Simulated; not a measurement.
# Honeycomb BAs monolayer in a perpendicular field

Wanted: the out-of-plane response of the honeycomb BAs monolayer. A positive field points along +c.

Calculated with an electronic-structure code; plane-wave DFT, PBE-D3(BJ), built-in PAW.

## 1. The starting structure

The cell holds 2 atoms: 1 As and 1 B. Its edges and angles: a = 3.390 Å, b = 3.390 Å, c = 31.000 Å, α = 90.0°, β = 90.0°, γ = 120.0°. Vacuum lies along c.

## 2. Relaxing the slab

The starting cell is a guess, so the in-plane lattice and the atoms are relaxed first, with the slab cut off from its images along the normal.

input.yaml

```yaml
crystal:
  lattice:
    - [3.39, 0.0, 0.0]
    - [-1.695, 2.9358261188, 0.0]
    - [0.0, 0.0, 31.0]
  atoms:
    - { symbol: As, position: [0.6666666667, 0.3333333333, 0.5] }
    - { symbol: B, position: [0.3333333333, 0.6666666667, 0.5] }
  periodic: [true, true, false]
kpoints:
  mp_grid: { grid: [12, 12, 1] }
hamiltonian:
  xc: pbe
  dispersion: d3bj
scf:
  occupations: { method: fermi_dirac, width: 0.05 }
  convergence: { dr2_threshold: 1.0e-09 }
relax:
  f_tol: 0.004
  max_steps: 90
  cell: {}
output:
  write_potential: true
  write_density: true
  volumetric_format: npy
```

Started as:

```sh
dft run input.yaml --threads 2 --pin off --max-ram 3072MiB --backend cpu --events-out ev --progress --plain --runs-dir out
```

Numbers of over 12 decimals in the logs are rounded to 6 here.

The log of the run:

```text
Warning: relax.cell: scf.convergence.dr2_threshold = 1e-9 eV is looser than the 2e-10 eV advised for a relaxation that steers and ends on the stress (1e-10 eV for each atom of the cell: 2). What an SCF threshold leaves in a stress goes as its square root, and in the free energy as the threshold itself, and one threshold admits the most on a small cell: [figures from the program's tests cut] Set scf.convergence.dr2_threshold to 2e-10 eV or tighter. The threshold is an SCF's pass mark: one that does not reach it within its budget of iterations ends unconverged, or closes short of it on a stop that the run arms, and scf.convergence.dr2_threshold's page says what that costs each kind of run
Engine: dft, x86_64-unknown-linux-gnu
Pseudopotentials: kind: paw
Pseudopotential: As, paw, valence charge 15, recommended cutoff 420 eV (normal), As.paw
Pseudopotential: B, paw, valence charge 3, recommended cutoff 420 eV (normal), B.paw
Functional definition: PBE
  parameter kappa = 0.804
  parameter beta = 0.066725
  exchange = pbe_x(kappa = kappa, mu = beta*pi^2/3)
  correlation = pbe_c(beta = beta)
Crystal: 2 atoms, lattice volume = 308.526 Å³
Basis set: ecut = 420 eV, 6043 PW (Γ), exchange–correlation on 48×48×432 points (8 copies of the dense FFT grid, shifted against one another)
Bands: 13, of which v1, the nominal top of the filled ones, is band 9 counted from 1 (8 counted from 0)
Symmetry: 12 space group operations
Space group: P-6m2 (ITA 187), of the structure as read, at distance tolerance 6.8e-5 Å
k-points: 19 of 144 (time reversal used)
Non-local potential: As, projectors of the file, l = 0: 2, l = 1: 2, l = 2: 3, l = 3: 1
Non-local potential: B, projectors of the file, l = 0: 2, l = 1: 2, l = 2: 1
PAW form: soft (Blöchl's): semilocal exchange-correlation on the pseudo side does not see the compensation charge
PAW one-centre angular grid: As, 590 points (default); XC on 64 Gauss nodes
PAW one-centre angular grid: B, 110 points (default); XC on 64 Gauss nodes
Initial density: superposition of atomic densities (neutral atoms: chi_scale 0, normalization atom), corrected by the library's trained network
Initial wavefunctions: pseudopotential atomic-orbital guess
Functional: x = pbe(κ = 0.804, μ = 0.219515), c = pbe(β = 0.066725)
SCF iter   1: F=—  HF=-5011.600487 eV  |F-HF|=—  |Δ(HF+E_count)|=         —  Δρ=9.67e-4  dr2=2.86e-3  ethr=1.77e-3  ⟨swp⟩=9.2  Hψ=1932  notcnv=0
preconditioner: auto → none  [insulator: Δε(μ)=0.729 eV  Ē_g=10.904 eV  σ=0.050 eV  W_gap=1.00  n_scr=16 (ndim 8)  ℏωp=6.0 eV  f_vac=0.848  D(μ)=0.00/eV (n_scr^D=0)  ε∞_Penn≈1.3]
SCF iter   2: F=—  HF=-5011.602194 eV  |F-HF|=—  |Δ(HF+E_count)|=   1.71e-3  Δρ=3.57e-4  dr2=3.58e-4  ethr=1.59e-5  ⟨swp⟩=3.5  Hψ=721  notcnv=0
SCF iter   3: F=—  HF=-5011.602756 eV  |F-HF|=—  |Δ(HF+E_count)|=   5.61e-4  Δρ=1.84e-4  dr2=8.48e-5  ethr=1.99e-6  ⟨swp⟩=3.1  Hψ=472  notcnv=0
SCF iter   4: F=—  HF=-5011.602952 eV  |F-HF|=—  |Δ(HF+E_count)|=   1.96e-4  Δρ=1.95e-5  dr2=1.13e-6  ethr=4.71e-7  ⟨swp⟩=3.3  Hψ=526  notcnv=0
SCF iter   5: F=—  HF=-5011.602957 eV  |F-HF|=—  |Δ(HF+E_count)|=   4.72e-6  Δρ=7.59e-6  dr2=8.45e-8  ethr=6.27e-9  ⟨swp⟩=2.9  Hψ=474  notcnv=0
SCF iter   6: F=—  HF=-5011.602957 eV  |F-HF|=—  |Δ(HF+E_count)|=   1.62e-7  Δρ=1.45e-6  dr2=3.47e-9  ethr=4.69e-10  ⟨swp⟩=3.0  Hψ=510  notcnv=0
SCF iter   7: F=-5011.602957 eV  HF=-5011.602957 eV  |F-HF|=7.28e-9  |Δ(HF+E_count)|=   2.78e-8  Δρ=5.00e-7  dr2=5.61e-10  ethr=5.56e-12  ⟨swp⟩=11.0  Hψ=1582  notcnv=0
SCF 1 converged in 7 iterations: F = -5011.602957 eV  dr2 = 5.61e-10
  greatest PAW one-centre occupation: 0.999 electrons in one spin orbital (limit 2), on the As atom at site 0 (counted from 0), in its partial waves of l = 2
relax step   1: F+E_penalty+E_count = -5011.60295690 eV  Δ(F+E_penalty+E_count) = +0.000e0 eV  max|allowed force component| = 4.463e-16 eV/Å  Δτ_max = 0.0000 Å  P = -0.704 N/m  Ω = 308.526 Å³  fix = [c, alpha, beta]  reactions: c -0.000 N/m  (7 SCF iters, accepted)
Crystal: 2 atoms, lattice volume = 307.065 Å³
Initial density: handed on by an earlier stage of this run
Initial wavefunctions: those handed on with the density
iter 1 solved again at ethr=2.97e-6 eV; its pass at ethr=3.10e-3 eV (dr2=5.35e-4 eV) is discarded
SCF iter   1: F=—  HF=-5011.604734 eV  |F-HF|=—  |Δ(HF+E_count)|=         —  Δρ=3.20e-4  dr2=5.40e-4  ethr=2.97e-6  ⟨swp⟩=2.5  Hψ=1658  notcnv=0
preconditioner: auto → none  [insulator: Δε(μ)=0.741 eV  Ē_g=10.985 eV  σ=0.050 eV  W_gap=1.00  n_scr=16 (ndim 8)  ℏωp=6.0 eV  f_vac=0.846  D(μ)=0.00/eV (n_scr^D=0)  ε∞_Penn≈1.3]
SCF iter   2: F=—  HF=-5011.604573 eV  |F-HF|=—  |Δ(HF+E_count)|=   1.61e-4  Δρ=1.21e-4  dr2=5.97e-5  ethr=2.97e-6  ⟨swp⟩=2.4  Hψ=345  notcnv=0
SCF iter   3: F=—  HF=-5011.604562 eV  |F-HF|=—  |Δ(HF+E_count)|=   1.07e-5  Δρ=3.58e-5  dr2=3.87e-6  ethr=3.31e-7  ⟨swp⟩=3.2  Hψ=388  notcnv=0
SCF iter   4: F=—  HF=-5011.604560 eV  |F-HF|=—  |Δ(HF+E_count)|=   2.46e-6  Δρ=1.09e-5  dr2=2.59e-7  ethr=2.15e-8  ⟨swp⟩=3.2  Hψ=453  notcnv=0
SCF iter   5: F=—  HF=-5011.604562 eV  |F-HF|=—  |Δ(HF+E_count)|=   2.10e-6  Δρ=2.31e-6  dr2=9.44e-9  ethr=1.44e-9  ⟨swp⟩=2.7  Hψ=408  notcnv=0
SCF iter   6: F=-5011.604562 eV  HF=-5011.604562 eV  |F-HF|=6.73e-11  |Δ(HF+E_count)|=   8.51e-9  Δρ=1.79e-7  dr2=7.53e-11  ethr=5.56e-12  ⟨swp⟩=10.8  Hψ=1582  notcnv=0
SCF 2 converged in 6 iterations: F = -5011.604562 eV  dr2 = 7.53e-11
relax step   2: F+E_penalty+E_count = -5011.60456167 eV  Δ(F+E_penalty+E_count) = -1.605e-3 eV  max|allowed force component| = 5.579e-16 eV/Å  Δτ_max = 0.0000 Å  P = -0.329 N/m  Ω = 307.065 Å³  energy of the carried Pulay correction = +8.231e-5 eV  fix = [c, alpha, beta]  reactions: c -0.000 N/m  (6 SCF iters, accepted)
Crystal: 2 atoms, lattice volume = 305.794 Å³
Basis set: ecut = 420 eV, 5995 PW (Γ), exchange–correlation on 48×48×432 points (8 copies of the dense FFT grid, shifted against one another)
iter 1 solved again at ethr=2.27e-6 eV; its pass at ethr=3.10e-3 eV (dr2=4.08e-4 eV) is discarded
SCF iter   1: F=—  HF=-5011.605178 eV  |F-HF|=—  |Δ(HF+E_count)|=         —  Δρ=2.82e-4  dr2=4.16e-4  ethr=2.27e-6  ⟨swp⟩=2.5  Hψ=1617  notcnv=0
preconditioner: auto → none  [insulator: Δε(μ)=0.739 eV  Ē_g=11.010 eV  σ=0.050 eV  W_gap=1.00  n_scr=16 (ndim 8)  ℏωp=6.0 eV  f_vac=0.846  D(μ)=0.00/eV (n_scr^D=0)  ε∞_Penn≈1.3]
SCF iter   2: F=—  HF=-5011.605052 eV  |F-HF|=—  |Δ(HF+E_count)|=   1.26e-4  Δρ=1.06e-4  dr2=4.48e-5  ethr=2.27e-6  ⟨swp⟩=2.4  Hψ=346  notcnv=0
SCF iter   3: F=—  HF=-5011.605045 eV  |F-HF|=—  |Δ(HF+E_count)|=   6.83e-6  Δρ=3.14e-5  dr2=2.95e-6  ethr=2.49e-7  ⟨swp⟩=3.1  Hψ=384  notcnv=0
SCF iter   4: F=—  HF=-5011.605046 eV  |F-HF|=—  |Δ(HF+E_count)|=   5.39e-7  Δρ=9.69e-6  dr2=2.05e-7  ethr=1.64e-8  ⟨swp⟩=3.3  Hψ=465  notcnv=0
SCF iter   5: F=—  HF=-5011.605048 eV  |F-HF|=—  |Δ(HF+E_count)|=   1.85e-6  Δρ=1.97e-6  dr2=6.84e-9  ethr=1.14e-9  ⟨swp⟩=2.5  Hψ=375  notcnv=0
SCF iter   6: F=-5011.605048 eV  HF=-5011.605048 eV  |F-HF|=1.09e-11  |Δ(HF+E_count)|=   6.22e-9  Δρ=1.36e-7  dr2=6.70e-11  ethr=5.56e-12  ⟨swp⟩=10.9  Hψ=1614  notcnv=0
SCF 3 converged in 6 iterations: F = -5011.605048 eV  dr2 = 6.70e-11
relax step   3: F+E_penalty+E_count = -5011.60504755 eV  Δ(F+E_penalty+E_count) = -4.859e-4 eV  max|allowed force component| = 1.490e-16 eV/Å  Δτ_max = 0.0000 Å  P = +0.007 N/m  Ω = 305.794 Å³  energy of the carried Pulay correction = +1.542e-4 eV  fix = [c, alpha, beta]  reactions: c +0.000 N/m  (6 SCF iters, accepted)
Initial wavefunctions: pseudopotential atomic-orbital guess (no wavefunctions were taken with the density)
iter 1 solved again at ethr=1.94e-7 eV; its pass at ethr=3.10e-3 eV (dr2=3.49e-5 eV) is discarded
SCF iter   1: F=—  HF=-5011.604884 eV  |F-HF|=—  |Δ(HF+E_count)|=         —  Δρ=5.04e-6  dr2=9.85e-9  ethr=1.94e-7  ⟨swp⟩=5.8  Hψ=2923  notcnv=0
eigensolver tolerance schedule: the retry pair's looser diagonalisation over-reported the residual by 3544.24 of it (diagonalisation noise at 0.29 of the residual, at the tolerance the schedule requests for it); recorded, not acted on — ethr = c·dr2/N_el stays at c = 1.0e-1
preconditioner: auto → none  [insulator: Δε(μ)=0.753 eV  Ē_g=10.999 eV  σ=0.050 eV  W_gap=1.00  n_scr=16 (ndim 8)  ℏωp=6.0 eV  f_vac=0.846  D(μ)=0.00/eV (n_scr^D=0)  ε∞_Penn≈1.3]
SCF iter   2: F=—  HF=-5011.604893 eV  |F-HF|=—  |Δ(HF+E_count)|=   9.03e-6  Δρ=2.68e-6  dr2=4.13e-9  ethr=5.47e-11  ⟨swp⟩=4.2  Hψ=654  notcnv=0
SCF iter   3: F=—  HF=-5011.604893 eV  |F-HF|=—  |Δ(HF+E_count)|=   1.63e-8  Δρ=9.65e-7  dr2=1.46e-9  ethr=2.30e-11  ⟨swp⟩=2.4  Hψ=345  notcnv=0
SCF iter   4: F=-5011.604893 eV  HF=-5011.604893 eV  |F-HF|=6.64e-11  |Δ(HF+E_count)|=   1.37e-9  Δρ=2.11e-7  dr2=2.30e-11  ethr=5.56e-12  ⟨swp⟩=14.7  Hψ=1891  notcnv=0
SCF 4 converged in 4 iterations: F = -5011.604893 eV  dr2 = 2.30e-11
relax step   4: F+E_penalty+E_count = -5011.60489278 eV  Δ(F+E_penalty+E_count) = +1.548e-4 eV  max|allowed force component| = 1.852e-16 eV/Å  Δτ_max = 0.0000 Å  P = +0.005 N/m  Ω = 305.794 Å³  fix = [c, alpha, beta]  reactions: c +0.000 N/m  stress off target by 4.52e-3 N/m on what of the cell is left free  SCF on the basis re-selected at this cell (its energy is not comparable with the rows above)  (4 SCF iters)
basis re-selected at this cell: Δ(F+E_penalty+E_count) = +1.548e-4 eV, ΔP = -0.002 N/m vs the last step (what re-selecting the basis moved, of the pressure what is left beyond the Pulay correction that the steps carried, after the strain that the cell walked since its last selection, with what the two solves' SCF thresholds leave and, on support functions, any second-order correction that the steps lacked; it is no m [...]
WARN: The output density's exchange-correlation potential varies sharply where the density is thin. Do not read a vacuum level from v_tot or v_xc, or from such a field of the output density. On a cell that repeats whose density bears no net charge and no dipole along the vacuum's axis use v_es (v_loc + v_h of the components); under efield.dipole_correction with no amplitude use v_es + v_field, which holds any externa [...]
SCF converged after 4 iterations
Free energy (F): -5011.604893 eV
Harris-Foulkes:  -5011.604893 eV  (|F-HF|=6.64e-11)
Internal energy: -5011.604880 eV  (E = F + TS)
E sigma→0 (E₀):  -5011.604886 eV
Entropy (-TS):   -0.000013 eV (-0.006 meV/atom)
Fermi energy:    -4.519358 eV
--- Per-component energies (eV) ---
  E_band       = -491.704128
  E_kinetic    = 149.573423
  E_local      = -23093.331718  (includes V_loc(G=0)·N_el)
  E_nonlocal   = -657.559303
  E_hartree    = 11498.895394
  E_xc         = -109.806136
  E_vxc        = -115.368649  (∫ρ·V_xc dr)
  E_paw        = -1915.161023  (= ΣΔE_a)
  E_vpaw       = 227.191203  (= ΣTr[D̂ρ^β])
  E_aug_tail   = 0.000004  (compensation charges beyond the density's cutoff)
  E_ewald      = 9116.046779
  E_disp       = -0.262299  (pairwise vdW)
  E_smearing   = -0.000013  (= −TS)
  E_closure    = -0.000000  (closes the sum)
  Σ components = -5011.604893   (vs F -5011.604893, Δ=0.00e0)
--- Forces (eV/Å), atoms counted from 1 ---
  atom   1  As     0.00000000     0.00000000    -0.00000000
  atom   2  B      0.00000000    -0.00000000    -0.00000000
  max |Σ_I F_I| component: 3.70e-16 eV/Å
--- 2D stress c σ (N/m, compression-positive) ---
        0.004522       0.000000       0.000000
        0.000000       0.004522       0.000000
        0.000000       0.000000       0.000000
  P = ½ c Tr σ = 0.0045 N/m
--- Band table (eV; the first three rows and the last of 19) ---
  k-point 0: bands = [... 5 lower, -18.7592, -8.8467, -6.4230, -6.4230, -1.2848, -1.0191, -0.2745, -0.0478]
  k-point 1: bands = [... 5 lower, -18.6626, -8.7373, -7.0573, -6.6346, -1.1612, -0.8849, -0.1561, 0.2309]
  k-point 2: bands = [... 5 lower, -18.3762, -8.4384, -8.4120, -7.1249, -1.2040, -0.7776, 0.1906, 0.7192]
  k-point 18: bands = [... 5 lower, -15.8452, -12.8033, -10.9128, -4.8958, -4.1429, 1.5222, 1.7580, 3.6083]
  the weakly bound empty levels are not read free of the cell's end (no_gap_told)
--- Relaxed structure (3 steps of the walk, 3 accepted, 1 SCFs on fresh bases) ---
  F+E_penalty+E_count = -5011.60489278 eV   max|allowed force component| = 1.852e-16 eV/Å   (the final SCF, on the basis selected at the relaxed cell)
  cell:  # Å, volume = 305.7937 Å³
    - [3.374956, 0.0, 0.0]
    - [-1.687478, 2.922798, 0.0]
    - [0.0, 0.0, 31.0]
  atoms:
    - { symbol: As, position: [0.666667, 0.333333, 0.500000] }
    - { symbol: B, position: [0.333333, 0.666667, 0.500000] }
```

Elapsed: 21 s, on 2 threads of Intel Xeon at 2.70GHz, shared host; peak memory 0.52 GiB.

The steps of the relaxation:

```tsv
step	energy less that of the first step (eV)	largest force component (eV/Å)	volume (Å³)
1	0.0000	0.0000	308.53
2	-0.0016	0.0000	307.06
3	-0.0021	0.0000	305.79
4*	-0.0019	0.0000	305.79
```

Relaxation steps marked * repeat the geometry before them on a plane-wave basis chosen anew for their cell, so energy and pressure can jump there.

Forces are held to the 12 operations that the run works with; a distortion that breaks them can't arise in this run.

```tsv
cell as run	before	after	change
a (Å)	3.390	3.375	-0.4 %
b (Å)	3.390	3.375	-0.4 %
```

The relaxed structure:

```cif
data_structure
_symmetry_space_group_name_H-M 'P 1'
_symmetry_Int_Tables_number 1
_cell_length_a 3.3750
_cell_length_b 3.3750
_cell_length_c 31.0000
_cell_angle_alpha 90.000
_cell_angle_beta 90.000
_cell_angle_gamma 120.000
_cell_volume 305.79
loop_
_atom_site_label
_atom_site_type_symbol
_atom_site_fract_x
_atom_site_fract_y
_atom_site_fract_z
_atom_site_occupancy
As1 As 0.66667 0.33333 0.50000 1
B2 B 0.33333 0.66667 0.50000 1
```

The lattice constant a goes from 3.390 to 3.375 Å.

(Part 1 of 2 ends here.)

[Logs are printed without paths, hosts, clocks, repeated set-up lines and the standing remarks that a program may print on its own settings, such as how far it seeks lower states.]

[Hosts, paths, dates, database ids (printed as entryN), source tags and the programs' standing remarks are cut or masked in the printed files.]

[Maps of the electrostatic potential energy from the program leave out the sawtooth potential of an applied field or a dipole correction, so their vacuum need not be flat; planar profiles and work functions include it.]
